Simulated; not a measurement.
# Gap series from Fe(110) / 4.75 Å vacuum / Fe(110), part 2 of 2

The current across several gaps between the same faces, first Fe(110) / 4.75 Å vacuum / Fe(110).

unnamed code; plane-wave DFT, PBEsol, PAW files, collinear spin; density and current solved under bias between two reservoirs (Landauer), atoms on ideal sites; PAW set soft_1.

So far: Set-up; Gap of 4.75 Å.

## 2. Gap of 4.75 Å (continued)

The Hartree potential energy less that at 0 V, planar mean, 0.6 V by z:

```
z (Å)  Hartree potential energy less that at 0 V, planar mean, 0.6 V (eV)
    0                                                             0.00175
    2                                                               0.118
    4                                                               0.233
    6                                                               0.307
    8                                                               0.302
   10                                                               0.301
   12                                                               0.299
   14                                                               0.295
   16                                                               0.291
   18                                                               0.284
   20                                                               0.280
   22                                                               0.275
   24                                                               0.275
   26                                                               0.267
   28                                                               0.262
   30                                                               0.261
   32                                                             -0.0736
   34                                                              -0.281
   36                                                              -0.277
   38                                                              -0.287
   40                                                              -0.289
   42                                                              -0.291
   44                                                              -0.291
   46                                                              -0.292
   48                                                              -0.294
   50                                                              -0.295
   52                                                              -0.297
   54                                                              -0.298
   56                                                              -0.299
   58                                                              -0.292
   60                                                              -0.192
   62                                                             -0.0764
```

Spin density in the ca plane at fractional y = 0.000, with atoms of Fe within 0.2 Å of it.

Ten even steps from '0' (0.0 e/Å³) to '9' (4.4 e/Å³), each cell a mean:
```
00000002651000000026510000000267200000000000
00000000210000000001100000000012000000000000
00000000000000000000000000000000000000000000
00000000000000000000000000000000000000000000
00000000000000000000000000000000000000000000
00000000000000000000000000000000000000000000
00000002430000000014410000000145100000000000
00000003971000000038820000000299300000000000
```
Columns run along c (16.0 Å, from fractional 0.72 to 0.97 of the cell), rows up along a (2.5 Å). Atoms in or near the plane, at fractional coordinates: Fe at (0.76, 0.00), Fe at (0.83, 0.00), Fe at (0.89, 0.00).

Electrostatic potential energy in the ca plane at fractional y = 0.000, with atoms of Fe within 0.2 Å of it. With pseudopotentials it is smooth inside the atoms' cores, unlike the true potential.

Values in eV, 5 rows by 16 columns, each cell a mean:
```
 12  13 -14 -32  12  13 -11 -34  11  13  -8 -36   9  17  17  17
 13  12   6  -2  13  12   7  -3  13  12   8  -4  14  17  17  17
 13  12  12  10  13  12  13  10  13  11  13   9  15  17  17  17
 13  13  -2 -15  13  13   0 -17  12  12   2 -18  13  17  17  17
 12  14 -18 -36  11  14 -15 -38  10  14 -12 -40   8  17  17  17
```
Columns run along c (16.0 Å, from fractional 0.72 to 0.97 of the cell; values clipped at the 3rd and 97th percentile), rows up along a (2.5 Å). Atoms in or near the plane, at fractional coordinates: Fe at (0.76, 0.00), Fe at (0.83, 0.00), Fe at (0.89, 0.00).

Valence density in the ca plane at fractional y = 0.000, with atoms of Fe within 0.2 Å of it. It is the smooth field of the valence electrons, not physical close to the nuclei.

Ten steps, logarithmic in the rise over the least value, from '0' (0 e/Å³) to '9' (26 e/Å³), each cell a mean:
```
11111137985111111269852111112689620000000000
11111124663111111246631111111466410000000000
11111112221111111122211111111222210000000000
11111111111111111111111111111111100000000000
11111111221111111112211111111122100000000000
11111113542111111135421111111245310000000000
11111126874111111268852111112588510000000000
11111138995211111379962111112699720000000000
```
Columns run along c (16.0 Å, from fractional 0.72 to 0.97 of the cell), rows up along a (2.5 Å). Atoms in or near the plane, at fractional coordinates: Fe at (0.76, 0.00), Fe at (0.83, 0.00), Fe at (0.89, 0.00).

I/V at 0.6 V is 0.06512 G0 per cell. The conductance at 0 V is 1.4 times that: the 0 V transmission averaged over ±0.3 eV is 0.086; the step from there to 0.065 is the change of the transmission under bias.

By hand: at 0.6 V the transmission averages 0.0648 per spin between −V/2 and V/2, so I ≈ G0 T V = 7.748×10⁻⁵ S × 0.0648 × 0.6 V = 3.0e-6 A, against 3.0e-6 A from the program's sum.

## 3. Gap of 6.5 Å, plane to plane

The gap changes to 6.5 Å.

T

The cell differs from the one that the last finished run ended in (c 63.342 → 65.092 Å).

input.yaml reads:

```yaml
crystal:
  lattice:
    - [1.43325, -2.0269215883, 0.0]
    - [1.43325, 2.0269215883, 0.0]
    - [0.0, 0.0, 65.092274942]
  atoms:
    - { symbol: Fe, position: [0.0, 0.0, 0.1075396429], spin: 3.0 }
    - { symbol: Fe, position: [0.5, 0.5, 0.1386788462], spin: 3.0 }
    - { symbol: Fe, position: [0.0, 0.0, 0.1698180496], spin: 3.0 }
    - { symbol: Fe, position: [0.5, 0.5, 0.200957253], spin: 3.0 }
    - { symbol: Fe, position: [0.0, 0.0, 0.2320964564], spin: 3.0 }
    - { symbol: Fe, position: [0.5, 0.5, 0.2632356598], spin: 3.0 }
    - { symbol: Fe, position: [0.0, 0.0, 0.2943748632], spin: 3.0 }
    - { symbol: Fe, position: [0.5, 0.5, 0.3255140666], spin: 3.0 }
    - { symbol: Fe, position: [0.0, 0.0, 0.3566532699], spin: 3.0 }
    - { symbol: Fe, position: [0.5, 0.5, 0.3877924733], spin: 3.0 }
    - { symbol: Fe, position: [0.0, 0.0, 0.4189316767], spin: 3.0 }
    - { symbol: Fe, position: [0.5, 0.5, 0.4500708801], spin: 3.0 }
    - { symbol: Fe, position: [0.5, 0.5, 0.5499291199], spin: 3.0 }
    - { symbol: Fe, position: [0.0, 0.0, 0.5810683233], spin: 3.0 }
    - { symbol: Fe, position: [0.5, 0.5, 0.6122075267], spin: 3.0 }
    - { symbol: Fe, position: [0.0, 0.0, 0.6433467301], spin: 3.0 }
    - { symbol: Fe, position: [0.5, 0.5, 0.6744859334], spin: 3.0 }
    - { symbol: Fe, position: [0.0, 0.0, 0.7056251368], spin: 3.0 }
    - { symbol: Fe, position: [0.5, 0.5, 0.7367643402], spin: 3.0 }
    - { symbol: Fe, position: [0.0, 0.0, 0.7679035436], spin: 3.0 }
    - { symbol: Fe, position: [0.5, 0.5, 0.799042747], spin: 3.0 }
    - { symbol: Fe, position: [0.0, 0.0, 0.8301819504], spin: 3.0 }
    - { symbol: Fe, position: [0.5, 0.5, 0.8613211538], spin: 3.0 }
    - { symbol: Fe, position: [0.0, 0.0, 0.8924603571], spin: 3.0 }
magnetization:
  spin_polarized: true
kpoints:
  mp_grid: { grid: [8, 8, 1] }
hamiltonian:
  xc: pbesol
  pseudopotentials: { kind: paw, paw: { folder: soft_1 }, xc_functional: pbe }
scf:
  occupations: { method: fermi_dirac, width: 0.1 }
  max_iter: 80
output:
  current_voltage:
    leads: [[5, 7], [17, 19]]
    bias: [0.6]
    kmesh: [18, 18]
    de: 0.036
    electrode_ends: [11, 12]
  write_potential: true
  write_density: true
  volumetric_format: npy
```

Command:

```
$ dft run input.yaml --threads 4 --pin off --max-ram 15360MiB --backend cpu --events-out ev --progress --plain --runs-dir out
```

Numbers of over 12 decimals in the logs are rounded to 6 here.

Log:

```text
[...]
Crystal: 24 atoms, lattice volume = 378.197 Å³
Basis set: ecut = 420 eV, 7351 PW (Γ)
Bands: 274, of which v1, the nominal top of the filled ones, is band 192 counted from 1 (191 counted from 0)
Symmetry: 8 space group operations
[...]
k-points: 21 of 64
[...]
Starting moments: Σ|m| = 72 μB on 24 of 24 sites
[...]
k-point 20 ↓: bands = [... 188 lower, 14.0993, 14.0997, 14.2168, 14.2168, 14.2442, 14.2444, 14.2582, 14.2588, ... 78 higher]
--- Current–voltage curve ---
[...]
electrodes : end at 29.30 and 35.80 Å
  density    : 290 bands, filled at a thermal energy of 1.000e-1 eV; current at 300 K
[...]
At 0 V the conductance is 1.0071e-6 S, 1.7334e13 S/m².
[key lines of the parts left out:]
SCF converged after 16 iterations
Magnetization: 56.3545 μB (220.1772 up, 163.8228 down)
Free energy (F): -106767.409338 eV
Fermi energy:    11.921709 eV
```

Elapsed: 15 min, on 4 threads of Intel Xeon 6975P-C (Granite Rapids), shared host; peak memory 5.8 GiB.

Numbers from this step:

| Property | Result |
| --- | --- |
| free energy | -106767.4093 eV |
| energy at zero smearing | -106766.9604 eV |
| Fermi energy | 11.92 eV |
| magnetization | 56.35 μB |
| absolute magnetization | 58.77 μB |
| conductance at 0 V | 1.73e13 S/m² |
| conductance at 0 V per cell | 0.01300 G₀ |
| current at 0.6 V | 3.31e-7 A |
| voltage drop at 0.6 V | 0.5938 V |
| I/V at the lowest positive bias, per cell | 0.007110 G₀ |

Cell area 5.810 Å². Current through one cell against bias:

```
bias (V)  I (nA)  current ampere up (nA)  current_ampere down (nA)
   0.000       0                       0                         0
   0.600     331                     119                       211
```

I/V at 0.6 V is 0.007110 G0 per cell, against 0.06512 at 4.75 Å. The conductance at 0 V is 1.8 times that: the 0 V transmission averaged over ±0.3 eV is 0.014; the step from there to 0.0071 is the change of the transmission under bias.

## 4. Gap of 3.25 Å, plane to plane

The electrodes are moved to 3.25 Å; the physical settings stay.

.

The cell differs from the one that the last finished run ended in (c 65.092 → 61.842 Å).

input.yaml, the sections that differ from step 3:

```yaml
crystal:
  lattice:
    - [1.43325, -2.0269215883, 0.0]
    - [1.43325, 2.0269215883, 0.0]
    - [0.0, 0.0, 61.842274942]
  atoms:
    - { symbol: Fe, position: [0.0, 0.0, 0.1131911788], spin: 3.0 }
    - { symbol: Fe, position: [0.5, 0.5, 0.1459668422], spin: 3.0 }
    - { symbol: Fe, position: [0.0, 0.0, 0.1787425056], spin: 3.0 }
    - { symbol: Fe, position: [0.5, 0.5, 0.211518169], spin: 3.0 }
    - { symbol: Fe, position: [0.0, 0.0, 0.2442938325], spin: 3.0 }
    - { symbol: Fe, position: [0.5, 0.5, 0.2770694959], spin: 3.0 }
    - { symbol: Fe, position: [0.0, 0.0, 0.3098451593], spin: 3.0 }
    - { symbol: Fe, position: [0.5, 0.5, 0.3426208227], spin: 3.0 }
    - { symbol: Fe, position: [0.0, 0.0, 0.3753964861], spin: 3.0 }
    - { symbol: Fe, position: [0.5, 0.5, 0.4081721495], spin: 3.0 }
    - { symbol: Fe, position: [0.0, 0.0, 0.4409478129], spin: 3.0 }
    - { symbol: Fe, position: [0.5, 0.5, 0.4737234764], spin: 3.0 }
    - { symbol: Fe, position: [0.5, 0.5, 0.5262765236], spin: 3.0 }
    - { symbol: Fe, position: [0.0, 0.0, 0.5590521871], spin: 3.0 }
    - { symbol: Fe, position: [0.5, 0.5, 0.5918278505], spin: 3.0 }
    - { symbol: Fe, position: [0.0, 0.0, 0.6246035139], spin: 3.0 }
    - { symbol: Fe, position: [0.5, 0.5, 0.6573791773], spin: 3.0 }
    - { symbol: Fe, position: [0.0, 0.0, 0.6901548407], spin: 3.0 }
    - { symbol: Fe, position: [0.5, 0.5, 0.7229305041], spin: 3.0 }
    - { symbol: Fe, position: [0.0, 0.0, 0.7557061675], spin: 3.0 }
    - { symbol: Fe, position: [0.5, 0.5, 0.788481831], spin: 3.0 }
    - { symbol: Fe, position: [0.0, 0.0, 0.8212574944], spin: 3.0 }
    - { symbol: Fe, position: [0.5, 0.5, 0.8540331578], spin: 3.0 }
    - { symbol: Fe, position: [0.0, 0.0, 0.8868088212], spin: 3.0 }
# magnetization, kpoints, hamiltonian, scf, output: as in step 3
```

Log:

```text
[...]
Crystal: 24 atoms, lattice volume = 359.314 Å³
Basis set: ecut = 420 eV, 6973 PW (Γ)
Bands: 274, of which v1, the nominal top of the filled ones, is band 192 counted from 1 (191 counted from 0)
Symmetry: 8 space group operations
[...]
k-points: 21 of 64
[...]
Starting moments: Σ|m| = 72 μB on 24 of 24 sites
[...]
k-point 20 ↓: bands = [... 188 lower, 14.9416, 14.9921, 15.0862, 15.0913, 15.0928, 15.1079, 15.1254, 15.1724, ... 78 higher]
--- Current–voltage curve ---
[...]
electrodes : end at 29.30 and 32.55 Å
  density    : 287 bands, filled at a thermal energy of 1.000e-1 eV; current at 300 K
[...]
At 0 V the conductance is 2.2847e-5 S, 3.9323e14 S/m².
[key lines of the parts left out:]
SCF converged after 17 iterations
Magnetization: 56.4816 μB (220.2408 up, 163.7592 down)
Free energy (F): -106768.037358 eV
Fermi energy:    12.794173 eV
```

Elapsed: 14 min, on 4 threads; peak memory 5.5 GiB; 47 min of CPU time.

Numbers from this step:

```yaml
free_energy: -106768.0374 eV
energy_at_zero_smearing: -106767.6015 eV
fermi_energy: 12.79 eV
magnetization: 56.48 μB
absolute_magnetization: 58.92 μB
conductance_at_0_v: 3.93e14 S/m²
conductance_at_0_v_per_cell: 0.2949 G₀
current_at_0p6_v: 1.20e-5 A
voltage_drop_at_0p6_v: 0.4976 V
i_v_at_the_lowest_positive_bias_per_cell: 0.2591 G₀
```

Cell area 5.810 Å². Table of current through one cell by bias:

```
bias (V)  I (μA)  current ampere up (μA)  current_ampere down (μA)
   0.000       0                       0                         0
   0.600    12.0                    9.73                      2.32
```

I/V at 0.6 V is 0.2591 G0 per cell, against 0.007110 at 6.5 Å.

By hand for the two widest gaps: β = ln(0.0651/0.00711) / (6.5 − 4.75) Å = 1.27 Å⁻¹, and ħ²β²/8m = 0.9525 eV Å² × β² = 1.53 eV.

## 5. Cost and result by level

Times are for 4 threads of Intel Xeon 6975P-C (Granite Rapids), shared host. Results by setting:

```
no.  gap width (A, plane to plane)  I/V at the lowest positive bias, per cell (G₀)  current at 0.6 V (A)    time  memory (GiB)
  1                           3.25                                          0.2591               1.20e-5  14 min           5.5
  2                           4.75                                         0.06512               3.03e-6  14 min           6.9
  3                            6.5                                        0.007110               3.31e-7  15 min           5.8
```

The runs together. Table of transmission per spin at 0 V, zone mean by energy, zero at the Fermi level:

```
energy (eV)   3.25    4.75      6.5
     -0.288  0.364   0.102  0.00533
     -0.252  0.351   0.103  0.00650
     -0.216  0.332  0.0759  0.00413
     -0.180  0.326  0.0724  0.00913
     -0.144  0.315  0.0740  0.00768
     -0.108  0.306  0.0799  0.00707
     -0.072  0.297  0.0741  0.00671
     -0.036  0.294  0.0812  0.00667
      0.000  0.296  0.0860   0.0156
      0.036  0.289  0.0977   0.0160
      0.072  0.285   0.101   0.0173
      0.108  0.286  0.0912   0.0208
      0.144  0.291  0.0787   0.0217
      0.180  0.302  0.0788   0.0232
      0.216  0.305  0.0778   0.0191
      0.252  0.316  0.0879   0.0248
      0.288  0.314  0.0997   0.0270
```

## 6. Outcome

| Property | Result |
| --- | --- |
| I/V at 0.6 V, gap 3.25 Å | 0.2591 G0 per cell |
| I/V at 0.6 V, gap 4.75 Å | 0.06512 G0 per cell |
| I/V at 0.6 V, gap 6.5 Å | 0.007110 G0 per cell |
| decay constant β over all gaps | 1.11 Å⁻¹ |
| decay constant β between the two widest gaps | 1.27 Å⁻¹ |
| apparent barrier ħ²β²/8m from the widest gaps | 1.53 eV |

Between the two widest gaps the current (at 0.6 V) falls by a factor of 3.5 per ångström (β = 1.3 Å⁻¹), an apparent barrier of 1.5 eV. The gaps are counted from plane to plane of nuclei. Over all gaps β is 1.1 Å⁻¹, lower, since the current saturates towards contact (0.26 G0 per cell at 3.25 Å). That is far under a work function; overlap of the surface potentials can't be assumed to explain it, and resonant states of the two faces may carry the current. The conductance at 0 V is 1.4 times I/V at 4.75 Å and 1.8 times I/V at 6.5 Å. At 6.5 Å the 0 V transmission averaged over ±0.3 eV is 0.014; the step from there to 0.0071 is the change of the transmission under bias. The decay is taken from the current. At 0.6 V the share of the bias that falls between the cuts in the two leads rises from 83 % at 3.25 Å to 99.0 % at 6.5 Å. On every other k-point the current at 6.5 Å differs by up to 27 % (at 0.6 V), so the mesh isn't converged. One magnetic start was tried, and the two spins conduct in parallel without mixing.

[Logs are printed without paths, hosts, clocks, repeated set-up lines and the standing remarks that a program may print on its own settings, such as how far it seeks lower states.]

[Hosts, paths, dates, database ids (printed as entryN), source tags and the programs' standing remarks are cut or masked in the printed files.]
